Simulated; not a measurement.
# SiGe (model cell, started as CsCl type): phonon inputs changed, part 2 of 2

Which inputs matter for the phonons of SiGe (model cell, started as CsCl type), and which break the run?

DFT PBEsol, scalar-relativistic, plane waves, PAW.

So far, highest frequency on the path or at a solved wavevector (cm⁻¹): step 3 (phonons on a q mesh) 180.

The structure was built from a prototype and need not be the compound's stable phase.

### 5. Test: a typed displacement of 0.03 Å

The change under test: a typed displacement of 0.03 Å. A short step drowns in force noise and a long one picks up anharmonic terms. Against the base run the input also has finite displacements, to which this key belongs, in place of linear response, in a 2×2×2 supercell.

Input file input.yaml:

```yaml
crystal:
  lattice:
    - [3.1993734592, 0.0, 0.0]
    - [0.0, 3.1993734592, 0.0]
    - [0.0, 0.0, 3.1993734592]
  atoms:
    - { symbol: Si, position: [0.0, 0.0, 0.0] }
    - { symbol: Ge, position: [0.5, 0.5, 0.5] }
kpoints:
  mp_grid: { grid: [16, 16, 16] }
hamiltonian:
  xc: pbesol
scf:
  occupations: { method: methfessel_paxton, width: 0.2 }
output:
  eigenvalues: true
phonons:
  method: fd
  supercell: [2, 2, 2]
  temperatures: { t_max: 1000, t_step: 50 }
  qpath:
    path:
      - [[0.0, 0.0, 0.0], [0.0, 0.5, 0.0], [0.5, 0.5, 0.0], [0.0, 0.0, 0.0], [0.5, 0.5, 0.5], [0.0, 0.5, 0.0]]
      - [[0.5, 0.5, 0.5], [0.5, 0.5, 0.0]]
    npoints: 10
  amplitude: 0.03
```

The run is started by

```sh
$ dft run input.yaml --threads 4 --pin off --max-ram 7168MiB --backend cpu --events-out ev --progress --plain --runs-dir out
```

Numbers of over 12 decimals in the logs are rounded to 6 here.

Log:

```text
[...]
Crystal: 16 atoms, lattice volume = 261.990 Å³
Basis set: ecut = 420 eV, 5137 PW (Γ), exchange–correlation on 90×90×90 points (8 copies of the dense FFT grid, shifted against one another)
Bands: 91, of which v1, the nominal top of the filled ones, is band 72 counted from 1 (71 counted from 0)
Symmetry: 384 space group operations
k-points: 35 of 512
[...]
SCF iter   1: F=—  HF=-38993.345266 eV  |F-HF|=—  |Δ(HF+E_count)|=         —  Δρ=1.96e-7  dr2=7.15e-11  ethr=6.94e-12  ⟨swp⟩=3.0  Hψ=8098  notcnv=0
[...]
SCF iter   2: F=-38993.345266 eV  HF=-38993.345266 eV  |F-HF|=0.00e0  |Δ(HF+E_count)|=  7.28e-11  S|Δr|=    0.00e0  Δρ=4.68e-8  dr2=5.76e-12  ethr=1.00e-12  ⟨swp⟩=3.0  Hψ=8369  notcnv=0
SCF 1 converged in 2 iterations: F = -38993.345266 eV  dr2 = 5.76e-12
[...]
Crystal: 2 atoms, lattice volume = 32.749 Å³
Basis set: ecut = 420 eV, 619 PW (Γ), exchange–correlation on 48×48×48 points (8 copies of the dense FFT grid, shifted against one another)
Bands: 13, of which v1, the nominal top of the filled ones, is band 9 counted from 1 (8 counted from 0)
Symmetry: 48 space group operations
k-points: 165 of 4096
[...]
SCF iter   2: F=-4874.168158 eV  HF=-4874.168158 eV  |F-HF|=1.20e-10  |Δ(HF+E_count)|=   2.04e-5  S|Δr|=    0.00e0  Δρ=5.09e-7  dr2=8.37e-11  ethr=1.00e-12  ⟨swp⟩=5.0  Hψ=7950  notcnv=0
SCF 2 converged in 2 iterations: F = -4874.168158 eV  dr2 = 8.37e-11
[...]
Symmetry: 6 space group operations
k-points: 65 of 512 (time reversal used)
[...]
SCF iter   7: F=-38993.344570 eV  HF=-38993.344570 eV  |F-HF|=5.09e-11  |Δ(HF+E_count)|=  7.06e-10  S|Δr|=    0.00e0  Δρ=1.61e-7  dr2=5.68e-11  ethr=1.00e-12  ⟨swp⟩=3.1  Hψ=23358  notcnv=0
SCF 3 converged in 7 iterations: F = -38993.344570 eV  dr2 = 5.68e-11
[...]
Symmetry: 4 space group operations
k-points: 105 of 512 (time reversal used)
[...]
SCF iter   8: F=-38993.344187 eV  HF=-38993.344187 eV  |F-HF|=0.00e0  |Δ(HF+E_count)|=  2.91e-11  S|Δr|=    0.00e0  Δρ=3.60e-8  dr2=3.55e-12  ethr=1.00e-12  ⟨swp⟩=4.1  Hψ=27902  notcnv=0
SCF 4 converged in 8 iterations: F = -38993.344187 eV  dr2 = 3.55e-12
the harmonic batch is solved at displacements of 0.015 Å and a dr2 threshold of 1.0e-9 eV too, to whose constants those of the typed 0.03 Å and 1.0e-9 eV are held (scf.occupations.method, Limitations)
SCF iter   1: F=—  HF=-38993.345266 eV  |F-HF|=—  |Δ(HF+E_count)|=         —  Δρ=1.96e-7  dr2=7.15e-11  ethr=6.94e-12  ⟨swp⟩=3.0  Hψ=8098  notcnv=0
SCF iter   2: F=-38993.345266 eV  HF=-38993.345266 eV  |F-HF|=0.00e0  |Δ(HF+E_count)|=  7.28e-11  S|Δr|=    0.00e0  Δρ=4.68e-8  dr2=5.76e-12  ethr=1.00e-12  ⟨swp⟩=3.0  Hψ=8369  notcnv=0
SCF 5 converged in 2 iterations: F = -38993.345266 eV  dr2 = 5.76e-12
[...]
SCF iter   7: F=-38993.345092 eV  HF=-38993.345092 eV  |F-HF|=1.46e-11  |Δ(HF+E_count)|=  1.46e-10  S|Δr|=    0.00e0  Δρ=8.85e-8  dr2=1.50e-11  ethr=1.00e-12  ⟨swp⟩=4.2  Hψ=17889  notcnv=0
SCF 6 converged in 7 iterations: F = -38993.345092 eV  dr2 = 1.50e-11
[...]
SCF iter   7: F=-38993.344996 eV  HF=-38993.344996 eV  |F-HF|=1.46e-11  |Δ(HF+E_count)|=  1.60e-10  S|Δr|=    0.00e0  Δρ=7.94e-8  dr2=1.75e-11  ethr=1.00e-12  ⟨swp⟩=4.0  Hψ=32232  notcnv=0
SCF 7 converged in 7 iterations: F = -38993.344996 eV  dr2 = 1.75e-11
WARN: the harmonic batch is taken at displacements of 0.015 Å and a dr2 threshold of 1.0e-9 eV from here on, in place of the typed 0.03 Å and 1.0e-9 eV, a step that its levels, its solves or its constants may not bear out (scf.occupations.method, Limitations); of what is allowed (1 % of a squared frequency or a pattern's product, and what the solves leave) the two part by 0.70
SCF converged after 2 iterations
[...]
Free energy (F): -38993.345266 eV
[...]
Internal energy: -38993.360292 eV  (E = F + TS)
E sigma→0 (E₀):  -38993.349022 eV
Entropy (-TS):   0.015026 eV (0.939 meV/atom)
Fermi energy:    11.063539 eV
[...]
--- Band table (eV; the first three rows and the last of 35) ---
  k-point 0: bands = [... 68 lower, 10.5446, 10.5446, 10.5446, 13.9134, 13.9134, 13.9134, 13.9134, 13.9134, ... 15 higher]
  k-point 1: bands = [... 68 lower, 10.6000, 10.6000, 11.1851, 12.8519, 12.8519, 13.1580, 13.1580, 13.2050, ... 15 higher]
  k-point 2: bands = [... 68 lower, 10.7659, 10.7659, 11.4573, 11.4573, 11.6124, 11.7852, 11.7852, 12.5108, ... 15 higher]
  k-point 34: bands = [... 68 lower, 7.7206, 7.7206, 7.7206, 7.7206, 13.0026, 13.0026, 13.0026, 13.0026, ... 15 higher]
--- Phonons: 2 displaced members + reference (amplitude 0.015 Å, Σ member SCF iterations 14) ---
  symmetry images taken by strict's conditions (phonons.symmetry_images: auto; settled by no image being taken that strict refuses)
  ASR residual: 2.664e-4 → 0.000e0 eV/Å²; symmetrization residual: 3.037e-5 eV/Å²
  largest component of a force at the reference: 4.2e-28 eV/Å
  ASR residual per site (eV/Å²): 2.65e-4 2.66e-4
  Γ frequencies (cm⁻¹): 0.00 0.00 0.00 154.60 154.60 154.60
[...]
```

Wall time 3 min (4 threads of Arm Neoverse V2, shared host); peak memory 2.2 GiB; 12 min of CPU time.

Numbers from this step:

```yaml
atoms_in_the_supercell: 16
sum_rule_residual_before_enforcement: 2.66e-4 eV/Å²
lowest_frequency_on_the_path: -85.74 cm⁻¹
highest_frequency_on_the_path_or_at_a_solved_wavevector: 174.1 cm⁻¹
highest_optical_mode_at_the_zone_centre_no_lo_to_term: 154.6 cm⁻¹
lowest_optical_zone_centre_mode: 154.6 cm⁻¹
```

Patterns of degenerate modes are one choice out of their space. Modes at Γ, with each element's share of the kinetic energy:

```csv
mode,frequency (cm⁻¹),symmetry,Si %,Ge %
1,0.0,acoustic,28,72
2,0.0,acoustic,28,72
3,0.0,acoustic,28,72
4,154.6,T1u,72,28
5,154.6,T1u,72,28
6,154.6,T1u,72,28
```

With finite displacements and a typed displacement of 0.03 Å in place of linear response, the modes at Γ move by up to 0.1 cm⁻¹. The program judged the typed step too long and went on with 0.015 Å, as its log says.

### 6. Test: Fermi-Dirac smearing 0.025 eV

The change under test: Fermi-Dirac smearing 0.025 eV. Smearing changes how the states near the Fermi level or the gap screen a displacement. Against the base run the input also has a 2×2×2 q mesh.

input.yaml, the sections that differ from step 5:

```yaml
scf:
  occupations: { method: fermi_dirac, width: 0.025 }
phonons:
  method: dfpt
  qmesh: [2, 2, 2]
  temperatures: { t_max: 1000, t_step: 50 }
  qpath:
    path:
      - [[0.0, 0.0, 0.0], [0.0, 0.5, 0.0], [0.5, 0.5, 0.0], [0.0, 0.0, 0.0], [0.5, 0.5, 0.5], [0.0, 0.5, 0.0]]
      - [[0.5, 0.5, 0.5], [0.5, 0.5, 0.0]]
    npoints: 10
# crystal, kpoints, hamiltonian, output: as in step 5
```

Log:

```text
[...]
Crystal: 2 atoms, lattice volume = 32.749 Å³
Basis set: ecut = 420 eV, 619 PW (Γ), exchange–correlation on 48×48×48 points (8 copies of the dense FFT grid, shifted against one another)
Bands: 13, of which v1, the nominal top of the filled ones, is band 9 counted from 1 (8 counted from 0)
Symmetry: 48 space group operations
k-points: 165 of 4096
[...]
SCF iter   1: F=—  HF=-4874.170553 eV  |F-HF|=—  |Δ(HF+E_count)|=         —  Δρ=1.67e-3  dr2=1.08e-3  ethr=1.77e-3  ⟨swp⟩=5.2  Hψ=26481  notcnv=0  defer=4
[...]
SCF iter   8: F=-4874.169876 eV  HF=-4874.169876 eV  |F-HF|=2.73e-12  |Δ(HF+E_count)|=  6.28e-11  Δρ=7.49e-8  dr2=1.06e-12  ethr=1.00e-12  ⟨swp⟩=8.2  Hψ=12372  notcnv=0
SCF 1 converged in 8 iterations: F = -4874.169876 eV  dr2 = 1.06e-12
[...]
SCF iter   5: F=-4874.169876 eV  HF=-4874.169876 eV  |F-HF|=5.46e-12  |Δ(HF+E_count)|=  5.46e-12  Δρ=1.48e-7  dr2=2.50e-12  ethr=1.00e-12  ⟨swp⟩=2.0  Hψ=3962  notcnv=0
SCF 2 converged in 5 iterations: F = -4874.169876 eV  dr2 = 2.50e-12
[...]
SCF converged after 8 iterations
Free energy (F): -4874.169876 eV
[...]
Internal energy: -4874.168217 eV  (E = F + TS)
E sigma→0 (E₀):  -4874.169047 eV
Entropy (-TS):   -0.001659 eV (-0.830 meV/atom)
Fermi energy:    11.070528 eV
[...]
--- Band table (eV; the first three rows and the last of 165) ---
  k-point 0: bands = [... 5 lower, -2.7716, 10.3325, 10.5446, 10.5446, 10.5446, 14.4345, 14.4345, 21.4398, ... 4 higher]
  k-point 1: bands = [... 5 lower, -2.7152, 9.2850, 10.6000, 10.6000, 11.1851, 14.4868, 14.9869, 21.0734, ... 4 higher]
  k-point 2: bands = [... 5 lower, -2.5463, 7.9459, 10.7659, 10.7659, 11.6123, 14.6435, 16.3331, 20.2030, ... 4 higher]
  k-point 164: bands = [... 5 lower, 5.7974, 6.9892, 8.5234, 8.5234, 8.5234, 8.8672, 8.8672, 8.8672, ... 4 higher]
[...]
ASR residual: 2.048e-5 → 0.000e0 eV/Å²; symmetrization residual: 6.791e-6 eV/Å²
  ASR residual per site (eV/Å²): 3.48e-6 2.05e-5
  Γ frequencies (cm⁻¹): 0.00 0.00 0.00 153.38 153.38 153.38
--- Phonons (arbitrary-q DFPT): 4 irreducible q on the 2×2×2 mesh ---
[...]
interpolated dispersion: 62 rows × 6 modes
[...]
```

Run time: 55 s. Hardware: 4 threads; peak memory 1.2 GiB.

Numbers from this step:

```yaml
sum_rule_residual_before_enforcement: 2.05e-5 eV/Å²
lowest_frequency_on_the_path: -86.38 cm⁻¹
highest_frequency_on_the_path_or_at_a_solved_wavevector: 179 cm⁻¹
highest_optical_mode_at_the_zone_centre_no_lo_to_term: 153.4 cm⁻¹
lowest_optical_zone_centre_mode: 153.4 cm⁻¹
lowest_mode_on_the_q_mesh_acoustic_modes_at_gamma_apart: -86.38 cm⁻¹
```

Frequencies (cm⁻¹) solved at each irreducible wavevector; negative means imaginary. Frequencies by wavevector, by row:

```csv
q in reciprocal lattice units,star,mode 1,mode 2,mode 3,mode 4,mode 5,mode 6
0 0 0,1,0,0,0,153.4,153.4,153.4
0 0 -0.5,3,77.5,77.5,114.4,119.1,121.1,121.1
0 -0.5 -0.5,3,-86.4,-68.9,-21.8,-21.8,177.5,177.5
-0.5 -0.5 -0.5,1,135.2,135.2,135.2,176,176,176
```

Patterns of degenerate modes are one choice out of their space. The modes at Γ (shares of kinetic energy by element, %):

```csv
mode,frequency (cm⁻¹),symmetry,Si %,Ge %
1,0.0,acoustic,28,72
2,0.0,acoustic,28,72
3,0.0,acoustic,28,72
4,153.4,T1u,72,28
5,153.4,T1u,72,28
6,153.4,T1u,72,28
```

With Fermi-Dirac smearing 0.025 eV the modes at Γ move by up to 1.2 cm⁻¹.

### 7. What came out

```
highest optical mode at the zone centre (no LO-TO term), base                           : 155 cm⁻¹
lowest optical zone-centre mode, base                                                   : 155 cm⁻¹
highest optical mode at the zone centre (no LO-TO term), a typed displacement of 0.03 Å : 155 cm⁻¹
lowest optical zone-centre mode, a typed displacement of 0.03 Å                         : 155 cm⁻¹
highest optical mode at the zone centre (no LO-TO term), Fermi-Dirac smearing 0.025 eV  : 153 cm⁻¹
lowest optical zone-centre mode, Fermi-Dirac smearing 0.025 eV                          : 153 cm⁻¹
```

**Reading.** Of the tests that ran, the largest move (5.4 cm⁻¹) comes with Fermi-Dirac smearing 1 eV. With Fermi-Dirac smearing 1 eV the modes at Γ move by up to 5.4 cm⁻¹, and the result is not to be trusted. With finite displacements and a typed displacement of 0.03 Å in place of linear response, the modes at Γ move by up to 0.1 cm⁻¹. The program judged the typed step too long and went on with 0.015 Å, as its log says. With Fermi-Dirac smearing 0.025 eV the modes at Γ move by up to 1.2 cm⁻¹. The base run itself has imaginary modes: it ran to its end, but the structure is not a minimum. With no gap, or one that is small against the smearing, the frequencies hang on the k mesh and the smearing, most of all near Kohn anomalies. The starting cell was built on a prototype and not taken from a measurement, so the phase need not exist. These are harmonic frequencies at zero temperature: anharmonic shifts, linewidths and thermal expansion are left out.

[Logs are printed without paths, hosts, clocks, repeated set-up lines and the standing remarks that a program may print on its own settings, such as how far it seeks lower states.]

[Hosts, paths, dates, database ids (printed as entryN), source tags and the programs' standing remarks are cut or masked in the printed files.]
